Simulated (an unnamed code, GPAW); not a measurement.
# Work function of Ta2NOS MXene under honeycomb BP, AB at several levels, part 2 of 4

How far do functional and basis move the work function of Ta2NOS MXene under honeycomb BP, AB?

GPAW 26.7.0 and the unnamed code; unnamed-code plane waves; layer without images along its normal, relaxation of atoms and in-plane cell, with D3(BJ) dispersion; PAW set soft_1 (the session's first sound run).

So far. Step 2 (Relaxing the atoms): The relaxation lowered the energy of the cell by 0.664 eV.

**3. The slab's potential**

With the geometry fixed, the planar mean of the potential gives the vacuum level on each side.

This step: GPAW, PAW setups; slab in vacuum (GPAW 26.7.0).

The cell differs from the one that the last finished run ended in (c 40.966 → 24.213 Å).

run.py

```python
import json
import numpy as np
from ase import Atoms
from gpaw import GPAW, PW

slab = Atoms(
    ['S', 'Ta', 'N', 'Ta', 'O', 'P', 'B'],
    positions=[
        [0.00000, 1.84464, 8.00000],
        [1.59750, 0.92232, 9.61999],
        [-0.00000, 0.00000, 10.85688],
        [0.00000, 1.84464, 11.96541],
        [1.59750, 0.92232, 13.00978],
        [-0.00000, 0.00000, 16.21324],
        [1.59750, 0.92232, 16.21177]],
    cell=[[3.19501, 0.0, 0.0], [-1.5975, 2.76696, -0.0], [0.0, -0.0, 24.2132]],
    pbc=[True, True, False],
    magmoms=[0.0, 1.0, 0.0, 1.0, 0.0, 0.0, 0.0])

slab.calc = GPAW(mode=PW(500), xc='PBE', kpts={'size': (12, 12, 1), 'gamma': True},
                 occupations={'name': 'fermi-dirac', 'width': 0.05}, nbands='200%',
                 convergence={'density': 1e-05}, maxiter=200,
                 poissonsolver={'dipolelayer': 'xy'},
                 symmetry={'tolerance': 1e-3}, txt='slab.txt')
result = {}
energy = slab.get_potential_energy()
fermi = slab.calc.get_fermi_level()
v = slab.calc.get_electrostatic_potential().mean((0, 1)) - fermi
n = slab.calc.get_pseudo_density().mean((0, 1))
L = slab.cell[2, 2]
z = np.arange(len(v)) * L / len(v)
low, high = slab.positions[:, 2].min(), slab.positions[:, 2].max()
below, above = np.interp([low - 5.8, high + 5.8], z, v)
slopes = [np.interp(x, z, np.gradient(v, z)) for x in (low - 5.8, high + 5.8)]
eps = np.array([[slab.calc.get_eigenvalues(k, s) for k in range(len(slab.calc.get_ibz_k_points()))]
                for s in range(slab.calc.get_number_of_spins())]) - fermi
top, bottom = eps[eps < 0].max(), eps[eps > 0].min()
dipole = slab.get_dipole_moment()[2]
print(f'energy {energy:.4f} eV, Fermi level {fermi:.4f} eV, dipole {dipole:.5f} e A')
print(f'potential 5.8 A off the faces, from the Fermi level: lower {below:.4f} eV, upper {above:.4f} eV')
print(f'slope of the potential there: lower {slopes[0]:.5f}, upper {slopes[1]:.5f} eV/A')
print(f'nearest levels on the mesh: {top:.4f} and {bottom:.4f} eV')
print('magnetic moment', round(slab.get_magnetic_moment(), 3))
result.update(energy=energy, fermi=fermi, dipole=dipole, below=below, above=above, slopes=slopes, edges=[top, bottom],
              z=z.tolist(), v=v.tolist(), n=n.tolist(), positions=slab.positions.tolist(),
              forces=slab.get_forces(apply_constraint=False).tolist(), moments=slab.get_magnetic_moments().tolist())
json.dump(result, open('result.json', 'w'))
```

The run is started by

```
$ OMP_NUM_THREADS=1 OPENBLAS_NUM_THREADS=1 python run.py
```

Output:

```text
energy -55.5541 eV, Fermi level 1.3649 eV, dipole 0.00244 e A
potential 5.8 A off the faces, from the Fermi level: lower 5.0529 eV, upper 5.0069 eV
slope of the potential there: lower -0.00012, upper 0.00043 eV/A
nearest levels on the mesh: -0.0360 and 0.0755 eV
magnetic moment -0.0
```

Numbers from this step:

```
dipole along the normal                    : 0.002443 e·Å
levels nearest the Fermi level on the mesh : -0.03604, 0.07549 eV from the Fermi level
upper work function                        : 5.007 eV
lower work function                        : 5.053 eV
sum of the site moments                    : 0 μB
```

The electrostatic potential energy of an electron (without an applied field's), less the Fermi level, planar mean oscillates, so the rows of the table below give means over windows of 1 Å about each position, cut where the curve ends. Its maxima inside the range that stand out by 2 % of the span (Å: eV): 8.7: -6.41, 10.5: -9.57, 11.2: -12.1, 12.7: -12.1, 14.3: 4.48. Its minima: 8.0: -18.9, 9.6: -23.8, 10.8: -15.3, 12.0: -24.4, 12.9: -12.8, 16.2: -26.3.

Table of electrostatic potential energy of an electron (without an applied field's), less the Fermi level, planar mean by z; means over each step:

```
z (Å)  electrostatic potential energy of an electron (without an applied field's), less the Fermi level, planar mean (eV)
    0                                                                                                                5.04
    1                                                                                                                5.05
    2                                                                                                                5.05
    3                                                                                                                5.05
    4                                                                                                                5.05
    5                                                                                                                5.05
    6                                                                                                                4.92
    7                                                                                                                1.96
    8                                                                                                               -13.3
    9                                                                                                               -12.1
   10                                                                                                               -16.9
   11                                                                                                               -13.2
   12                                                                                                               -20.6
   13                                                                                                               -9.25
   14                                                                                                                3.61
   15                                                                                                                2.22
   16                                                                                                               -17.5
   17                                                                                                               -3.65
   18                                                                                                                4.51
   19                                                                                                                4.98
   20                                                                                                                5.00
   21                                                                                                                5.01
   22                                                                                                                5.01
   23                                                                                                                5.01
   24                                                                                                                5.01
```

The pseudo valence density, planar mean oscillates, so the rows of the table below give means over windows of 1 Å about each position, cut where the curve ends. Its maxima inside the range that stand out by 2 % of the span (Å: e/Å³): 8.3: 0.507, 9.7: 1.31, 11.0: 0.765, 12.0: 1.34, 13.0: 0.901, 16.5: 0.518. Its minima: 8.7: 0.470, 10.3: 0.621, 11.2: 0.727, 12.6: 0.780, 14.3: 0.0281.

Pseudo valence density, planar mean against z; means over each step:

z (Å), pseudo valence density, planar mean (e/Å³) and a bar:
```
        4       0.00 
        5       0.00 
        6       0.01 
        7       0.15 ####
        8       0.43 ############
        9       0.68 ###################
       10       0.93 ##########################
       11       0.75 #####################
       12       1.08 ##############################
       13       0.74 #####################
       14       0.10 ###
       15       0.12 ###
       16       0.47 #############
       17       0.28 ########
       18       0.03 #
       19       0.00 
       20       0.00
```

Force by atom:

```
atom  x (eV/Å)  y (eV/Å)  z (eV/Å)   size
  S1     0.000     0.000    -0.184  0.184
 Ta2     0.000     0.000    -0.092  0.092
  N3     0.000     0.000    -0.068  0.068
 Ta4     0.000     0.000     0.048  0.048
  O5     0.000     0.000     0.026  0.026
  P6     0.000     0.000     0.108  0.108
  B7     0.000     0.000     0.051  0.051
```

The potential is flat to 4.3e-4 eV/Å where it is read, so the vacuum is wide enough. The geometry is the other program's minimum (found with a dispersion term); here the largest force on a free atom is 0.18 eV/Å.

**4. Self-consistent run: xc = "RPBE"**

The same geometry under RPBE, to see how far the functional moves the levels against the vacuum.

run.py: that of step 3 with these lines changed.

```diff
@@ -19,3 +19,3 @@
 
-slab.calc = GPAW(mode=PW(500), xc='PBE', kpts={'size': (12, 12, 1), 'gamma': True},
+slab.calc = GPAW(mode=PW(500), xc='RPBE', kpts={'size': (12, 12, 1), 'gamma': True},
                  occupations={'name': 'fermi-dirac', 'width': 0.05}, nbands='200%',
```

Output:

```text
energy -52.6472 eV, Fermi level 1.4778 eV, dipole 0.00286 e A
potential 5.8 A off the faces, from the Fermi level: lower 4.9527 eV, upper 4.8982 eV
slope of the potential there: lower -0.00011, upper 0.00042 eV/A
nearest levels on the mesh: -0.0349 and 0.0747 eV
magnetic moment -0.0
```

This step gave:

* dipole along the normal: 0.002863 e·Å
* levels nearest the Fermi level on the mesh: -0.03486, 0.07470 eV from the Fermi level
* upper work function: 4.898 eV
* lower work function: 4.953 eV

The electrostatic potential energy of an electron (without an applied field's), less the Fermi level, planar mean oscillates, so the rows of the table below give means over windows of 1 Å about each position, cut where the curve ends. Its maxima inside the range that stand out by 2 % of the span (Å: eV): 8.7: -6.51, 10.5: -9.68, 11.2: -12.2, 12.7: -12.2, 14.3: 4.27. Its minima: 8.0: -19.0, 9.6: -23.9, 10.8: -15.4, 12.0: -24.5, 12.9: -12.9, 16.2: -26.5.

The electrostatic potential energy of an electron (without an applied field's), less the Fermi level, planar mean by z; means over each step:

```
z (Å)  electrostatic potential energy of an electron (without an applied field's), less the Fermi level, planar mean (eV)
    0                                                                                                                4.94
    1                                                                                                                4.95
    2                                                                                                                4.95
    3                                                                                                                4.95
    4                                                                                                                4.95
    5                                                                                                                4.95
    6                                                                                                                4.82
    7                                                                                                                1.86
    8                                                                                                               -13.4
    9                                                                                                               -12.3
   10                                                                                                               -17.0
   11                                                                                                               -13.4
   12                                                                                                               -20.8
   13                                                                                                               -9.40
   14                                                                                                                3.41
   15                                                                                                                2.07
   16                                                                                                               -17.6
   17                                                                                                               -3.74
   18                                                                                                                4.40
   19                                                                                                                4.87
   20                                                                                                                4.90
   21                                                                                                                4.90
   22                                                                                                                4.90
   23                                                                                                                4.90
   24                                                                                                                4.90
```

The pseudo valence density, planar mean oscillates, so the rows of the table below give means over windows of 1 Å about each position, cut where the curve ends. Its maxima inside the range that stand out by 2 % of the span (Å: e/Å³): 8.3: 0.507, 9.7: 1.31, 11.0: 0.765, 12.0: 1.34, 13.0: 0.900, 16.5: 0.517. Its minima: 8.7: 0.470, 10.3: 0.621, 11.2: 0.727, 12.6: 0.780, 14.3: 0.0270.

The pseudo valence density, planar mean by z; means over each step:

```
z (Å)  pseudo valence density, planar mean (e/Å³)
    4                                      1.7e-5
    5                                      3.4e-4
    6                                     0.00769
    7                                       0.147
    8                                       0.433
    9                                       0.676
   10                                       0.928
   11                                       0.746
   12                                        1.09
   13                                       0.742
   14                                       0.104
   15                                       0.120
   16                                       0.474
   17                                       0.279
   18                                      0.0254
   19                                     0.00131
   20                                      6.5e-5
```

Force by atom:

```
atom  x (eV/Å)  y (eV/Å)  z (eV/Å)   size
  S1     0.000     0.000    -0.402  0.402
 Ta2     0.000     0.000    -0.174  0.174
  N3     0.000     0.000    -0.095  0.095
 Ta4     0.000     0.000     0.023  0.023
  O5     0.000     0.000     0.256  0.256
  P6     0.000     0.000     0.173  0.173
  B7     0.000     0.000     0.083  0.083
```

The upper face's work function is 4.898 eV, against 5.007 eV in the first plane-wave PBE run at this geometry.

**5. Self-consistent run: xc = "LDA"**

The same geometry under LDA, to see how far the functional moves the levels against the vacuum.

run.py: that of step 4 with these lines changed.

```diff
@@ -19,3 +19,3 @@
 
-slab.calc = GPAW(mode=PW(500), xc='RPBE', kpts={'size': (12, 12, 1), 'gamma': True},
+slab.calc = GPAW(mode=PW(500), xc='LDA', kpts={'size': (12, 12, 1), 'gamma': True},
                  occupations={'name': 'fermi-dirac', 'width': 0.05}, nbands='200%',
```

Output:

```text
energy -61.7135 eV, Fermi level 1.0725 eV, dipole 0.00282 e A
potential 5.8 A off the faces, from the Fermi level: lower 5.3156 eV, upper 5.2618 eV
slope of the potential there: lower -0.00014, upper 0.00041 eV/A
nearest levels on the mesh: -0.0411 and 0.0792 eV
magnetic moment 0.0
```

This step gave:

```
dipole along the normal                    : 0.002822 e·Å
levels nearest the Fermi level on the mesh : -0.04111, 0.07919 eV from the Fermi level
upper work function                        : 5.262 eV
lower work function                        : 5.316 eV
```

The electrostatic potential energy of an electron (without an applied field's), less the Fermi level, planar mean oscillates, so the rows of the table below give means over windows of 1 Å about each position, cut where the curve ends. Its maxima inside the range that stand out by 2 % of the span (Å: eV): 8.7: -6.09, 10.5: -9.20, 11.2: -11.7, 12.7: -11.6, 14.3: 4.90. Its minima: 8.0: -18.7, 9.6: -23.4, 10.8: -14.9, 12.0: -23.9, 12.9: -12.4, 16.2: -26.1.

Table of electrostatic potential energy of an electron (without an applied field's), less the Fermi level, planar mean by z; means over each step:

```
z (Å)  electrostatic potential energy of an electron (without an applied field's), less the Fermi level, planar mean (eV)
    0                                                                                                                5.31
    1                                                                                                                5.32
    2                                                                                                                5.32
    3                                                                                                                5.32
    4                                                                                                                5.31
    5                                                                                                                5.31
    6                                                                                                                5.18
    7                                                                                                                2.19
    8                                                                                                               -13.0
    9                                                                                                               -11.8
   10                                                                                                               -16.5
   11                                                                                                               -12.9
   12                                                                                                               -20.2
   13                                                                                                               -8.85
   14                                                                                                                4.04
   15                                                                                                                2.54
   16                                                                                                               -17.2
   17                                                                                                               -3.44
   18                                                                                                                4.75
   19                                                                                                                5.24
   20                                                                                                                5.26
   21                                                                                                                5.26
   22                                                                                                                5.26
   23                                                                                                                5.26
   24                                                                                                                5.27
```

The upper face's work function is 5.262 eV, against 5.007 eV in the first plane-wave PBE run at this geometry.

[end of part 2 of 4]

[Logs are printed without paths, hosts, clocks, repeated set-up lines and the standing remarks that a program may print on its own settings, such as how far it seeks lower states.]

[Hosts, paths, dates, database ids (printed as entryN), source tags and the programs' standing remarks are cut or masked in the printed files.]
